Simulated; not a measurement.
# Residual resistivity of an alloy: Al(111) with 4 layers of random Al-Os, 2x2

Aim: the residual resistivity of a random alloy, from Al(111) with 4 layers of random Al-Os, 2x2 and longer regions.

Method: plane-wave DFT, PBE, PAW files; ballistic transport by layer matching (Landauer), zero bias; PAW set soft_1.

This is a report of a sequence of runs, with most program output left out.

### 1. The structure

The cell holds 40 atoms: 36 Al and 4 Os. Its edges and angles: a = 5.725 Å, b = 5.725 Å, c = 23.429 Å, α = 93.5°, β = 86.5°, γ = 120.0°. It derives from Al. Regions: lead, 24 atoms (24 Al); scattering region, 16 atoms (4 Os and 12 Al). The structure is stacked along c, and the current runs across the ab planes.

### 2. With 4 alloy layers

In 4 layers a share of 0.25 of the sites is given to Os at random. The layers about the cell's end stay perfect and serve as the lead. Disorder leaves little or no symmetry, which makes such runs dear. Energies from -0.05 to 0.05 eV in steps of 0.05 eV are too few for the program's thermal sum, so it prints no conductance; for a metal the transmission near the Fermi level serves, at a fraction of the cost.

Input file input.yaml:

```yaml
crystal:
  lattice:
    - [5.7246940741, 0.0, 0.0]
    - [-2.862347037, 4.957730497, 0.0]
    - [1.4311735185, -0.8262884162, 23.3709656917]
  atoms:
    - { symbol: Al, position: [0.9916666667, 0.0083333333, 0.05] }
    - { symbol: Al, position: [0.9916666667, 0.5083333333, 0.05] }
    - { symbol: Al, position: [0.4916666667, 0.0083333333, 0.05] }
    - { symbol: Al, position: [0.4916666667, 0.5083333333, 0.05] }
    - { symbol: Al, position: [0.1416666667, 0.3583333333, 0.15] }
    - { symbol: Al, position: [0.1416666667, 0.8583333333, 0.15] }
    - { symbol: Al, position: [0.6416666667, 0.3583333333, 0.15] }
    - { symbol: Al, position: [0.6416666667, 0.8583333333, 0.15] }
[... 28 atom lines left out ...]
    - { symbol: Al, position: [0.8416666667, 0.1583333333, 0.95] }
    - { symbol: Al, position: [0.8416666667, 0.6583333333, 0.95] }
    - { symbol: Al, position: [0.3416666667, 0.1583333333, 0.95] }
    - { symbol: Al, position: [0.3416666667, 0.6583333333, 0.95] }
kpoints:
  mp_grid: { grid: [5, 5, 1] }
hamiltonian:
  xc: pbe
  pseudopotentials: { kind: paw, paw: { folder: soft_1 } }
scf:
  occupations: { method: fermi_dirac, width: 0.1 }
output:
  transmission:
    leads: [[0, 4]]
    kmesh: [10, 10]
    e_range: [-0.05, 0.05]
    de: 0.05
  write_potential: true
  write_density: true
  volumetric_format: npy
```

On the command line:

```bash
$ dft run input.yaml --threads 4 --pin off --max-ram 15360MiB --backend cpu --events-out ev --progress --plain --runs-dir out
```

Run time: 3.6 min. Hardware: 4 threads of Arm Neoverse V1, shared host; peak memory 1.9 GiB; 14 min of CPU time.

This step gave:

* free energy: -64895.3678 eV
* energy at zero smearing: -64895.0439 eV
* Fermi energy: 9.172 eV
* cell area: 28.38 Å²
* transmission per spin nearest the Fermi level: 2.063
* open channels per spin nearest the Fermi level: 5.59
* step of the lead's potential: 21.9 meV

Per spin. The transmission, zone mean by energy, zero at the Fermi level:

| energy (eV) | transmission, zone mean |
| --- | --- |
| -0.0500 | 2.01 |
| 0.0000 | 2.06 |
| 0.0500 | 2.11 |

Per spin. Table of open channels, zone mean, lead by energy, zero at the Fermi level:

| energy (eV) | open channels, zone mean, lead |
| --- | --- |
| -0.0500 | 5.29 |
| 0.0000 | 5.59 |
| 0.0500 | 5.53 |

Transmission over k1 and k2. At 0.0000 eV from the Fermi level.

Ten even steps from '0' (1.32) to '9' (2.53):
```
3948797341
7497887424
7876167643
7781244777
6986404689
7777442187
7346761678
7424788794
3143797849
4377767773
```
Columns: k1 (b1) from -0.5 to 0.4; rows upwards: k2 (b2) from -0.5 to 0.4.

Open channels over k1 and k2. At 0.0000 eV from the Fermi level.

Ten even steps from '_' (3.00) to '@' (8.00):
```
==****@@****==__::__
::**==%%%%==**::::::
::@@%%%%%%%%%%@@::__
==**%%%%****%%%%**==
::**==%%**%%**%%==**
====**%%%%****%%%%**
::__::@@%%%%%%%%%%@@
::::::::**==%%%%==**
==__::__==****@@****
::==::::==::==::::==
```
Columns: k1 (b1) from -0.5 to 0.4; rows upwards: k2 (b2) from -0.5 to 0.4.

Over the solved energies the transmission per spin lies between 2.01 and 2.11, out of 5.47 channels of the lead on average (up to 5.59).

### 3. With 8 alloy layers

In 8 layers a share of 0.25 of the sites is given to Os at random. A fresh draw is used; the growth of the resistance with length is what counts.

System of this step: Al(111) with 8 layers of random Al-Os, 2x2. The cell holds 56 atoms: 48 Al and 8 Os. Its edges and angles: a = 5.725 Å, b = 5.725 Å, c = 32.761 Å, α = 87.5°, β = 92.5°, γ = 120.0°. It derives from Al. Regions: lead, 24 atoms (24 Al); scattering region, 32 atoms (24 Al and 8 Os). The structure is stacked along c, and the current runs across the ab planes.

Input file input.yaml:

```yaml
crystal:
  lattice:
    - [5.7246940741, 0.0, 0.0]
    - [-2.862347037, 4.957730497, 0.0]
    - [-1.4311735185, 0.8262884162, 32.7193519684]
  atoms:
    - { symbol: Al, position: [0.005952381, 0.994047619, 0.0357142857] }
    - { symbol: Al, position: [0.005952381, 0.494047619, 0.0357142857] }
    - { symbol: Al, position: [0.505952381, 0.994047619, 0.0357142857] }
    - { symbol: Al, position: [0.505952381, 0.494047619, 0.0357142857] }
    - { symbol: Al, position: [0.1845238095, 0.3154761905, 0.1071428571] }
    - { symbol: Al, position: [0.1845238095, 0.8154761905, 0.1071428571] }
    - { symbol: Al, position: [0.6845238095, 0.3154761905, 0.1071428571] }
    - { symbol: Al, position: [0.6845238095, 0.8154761905, 0.1071428571] }
[... 44 atom lines left out ...]
    - { symbol: Al, position: [0.3273809524, 0.1726190476, 0.9642857143] }
    - { symbol: Al, position: [0.3273809524, 0.6726190476, 0.9642857143] }
    - { symbol: Al, position: [0.8273809524, 0.1726190476, 0.9642857143] }
    - { symbol: Al, position: [0.8273809524, 0.6726190476, 0.9642857143] }
kpoints:
  mp_grid: { grid: [5, 5, 1] }
hamiltonian:
  xc: pbe
  pseudopotentials: { kind: paw, paw: { folder: soft_1 } }
scf:
  occupations: { method: fermi_dirac, width: 0.1 }
output:
  transmission:
    leads: [[0, 4]]
    kmesh: [10, 10]
    e_range: [-0.05, 0.05]
    de: 0.05
  write_potential: true
  write_density: true
  volumetric_format: npy
```

It took 9 min on 4 threads; peak memory 4 GiB.

Numbers from this step:

- free energy: -116888.0335 eV
- energy at zero smearing: -116887.4717 eV
- Fermi energy: 9.693 eV
- transmission per spin nearest the Fermi level: 1.356
- step of the lead's potential: 19.1 meV

Per spin. The transmission, zone mean by energy, zero at the Fermi level:

| energy (eV) | transmission, zone mean |
| --- | --- |
| -0.0500 | 1.36 |
| 0.0000 | 1.36 |
| 0.0500 | 1.39 |

Over the solved energies the transmission per spin lies between 1.36 and 1.39, out of 5.49 channels of the lead on average (up to 5.59).

### 4. With 12 alloy layers

In 12 layers a share of 0.25 of the sites is given to Os at random. A fresh draw is used; the growth of the resistance with length is what counts.

System of this step: Al(111) with 12 layers of random Al-Os, 2x2. The cell holds 72 atoms: 60 Al and 12 Os. Cell: a = 5.725 Å, b = 5.725 Å, c = 42.068 Å, α = 90.0°, β = 90.0°, γ = 120.0°. It derives from Al. Regions: lead, 24 atoms (24 Al); scattering region, 48 atoms (36 Al and 12 Os). The structure is stacked along c, and the current runs across the ab planes.

Input file input.yaml:

```yaml
crystal:
  lattice:
    - [5.7246940741, 0.0, 0.0]
    - [-2.862347037, 4.957730497, 0.0]
    - [0.0, 0.0, 42.0677382451]
  atoms:
    - { symbol: Al, position: [0.0, 0.0, 0.0277777778] }
    - { symbol: Al, position: [0.0, 0.5, 0.0277777778] }
    - { symbol: Al, position: [0.5, 0.0, 0.0277777778] }
    - { symbol: Al, position: [0.5, 0.5, 0.0277777778] }
    - { symbol: Al, position: [0.1666666667, 0.3333333333, 0.0833333333] }
    - { symbol: Al, position: [0.1666666667, 0.8333333333, 0.0833333333] }
    - { symbol: Al, position: [0.6666666667, 0.3333333333, 0.0833333333] }
    - { symbol: Al, position: [0.6666666667, 0.8333333333, 0.0833333333] }
[... 60 atom lines left out ...]
    - { symbol: Al, position: [0.3333333333, 0.1666666667, 0.9722222222] }
    - { symbol: Al, position: [0.3333333333, 0.6666666667, 0.9722222222] }
    - { symbol: Al, position: [0.8333333333, 0.1666666667, 0.9722222222] }
    - { symbol: Al, position: [0.8333333333, 0.6666666667, 0.9722222222] }
kpoints:
  mp_grid: { grid: [5, 5, 1] }
hamiltonian:
  xc: pbe
  pseudopotentials: { kind: paw, paw: { folder: soft_1 } }
scf:
  occupations: { method: fermi_dirac, width: 0.1 }
output:
  transmission:
    leads: [[0, 4]]
    kmesh: [10, 10]
    e_range: [-0.05, 0.05]
    de: 0.05
  write_potential: true
  write_density: true
  volumetric_format: npy
```

Wall time 14 min (4 threads); peak memory 6.6 GiB.

This step gave:

```yaml
free_energy: -168882.8469 eV
energy_at_zero_smearing: -168882.1696 eV
fermi_energy: 9.991 eV
transmission_per_spin_nearest_the_fermi_level: 0.8920
open_channels_per_spin_nearest_the_fermi_level: 5.53
step_of_the_lead_s_potential: 18.5 meV
```

Per spin. Table of transmission, zone mean by energy, zero at the Fermi level:

| energy (eV) | transmission, zone mean |
| --- | --- |
| -0.0500 | 0.846 |
| 0.0000 | 0.892 |
| 0.0500 | 0.887 |

Over the solved energies the transmission per spin lies between 0.846 and 0.892, out of 5.47 channels of the lead on average (up to 5.59).

### 5. The fit

This step: plane-wave DFT, PBE, PAW files; ballistic transport by layer matching (Landauer), zero bias; residual resistivity from the slope of the area resistance, atoms on the host's lattice; PAW set soft_1.

This step gave:

| Property | Result |
| --- | --- |
| resistivity | 128.8 µΩ cm |
| intercept | -0.1987 fΩ m² |
| scatter about the fit | 0.1435 fΩ m² |

Resistance, by row:

| run | length (Å) | T | channels N | RA (fΩ m²) |
| --- | --- | --- | --- | --- |
| n4 | 9.348 | 2.062 | 5.47 | 1.107 |
| n8 | 18.7 | 1.37 | 5.49 | 2.007 |
| n12 | 28.05 | 0.8751 | 5.47 | 3.516 |

Table of area resistance by length of the alloy:

| length of the alloy (Å) | area resistance (fΩ m²) |
| --- | --- |
| 9.35 | 1.11 |
| 18.70 | 2.01 |
| 28.05 | 3.52 |

The area resistance goes from 1.1 to 3.5 fΩ m² between 9.3 and 28.0 Å, a slope of 129 µΩ cm.

By hand from the end points: (3.516 − 1.107) fΩ m² / (28.05 − 9.35) Å = 129 µΩ cm, since 1 fΩ m² per Å is 1000 µΩ cm.

### 6. Summary of results

```yaml
resistivity_from_the_slope: 129 µΩ cm
area_resistance_over_9p35_a: 1.11 fΩ m²
area_resistance_over_18p7_a: 2.01 fΩ m²
area_resistance_over_28p0_a: 3.52 fΩ m²
```

The slope gives 129 µΩ cm. The points scatter by 0.14 fΩ m² about the line, with one random draw a length in a 2x2 cell, so the slope is a rough value. Read with a model of isotropic scattering on a spherical Fermi surface and the lead's 1.5×10¹⁵ S/m², this slope means a mean free path near 3.9 Å; over these lengths the model's slope is within 3 % of its bulk resistivity, though a free path of a few ångströms strains the picture. The atoms sit on the host's lattice, so scattering by size misfit is left out. Spin-orbit coupling is left out, which matters for Os.

[Logs are printed without paths, hosts, clocks, repeated set-up lines and the standing remarks that a program may print on its own settings, such as how far it seeks lower states.]

[Hosts, paths, dates, database ids (printed as entryN), source tags and the programs' standing remarks are cut or masked in the printed files.]
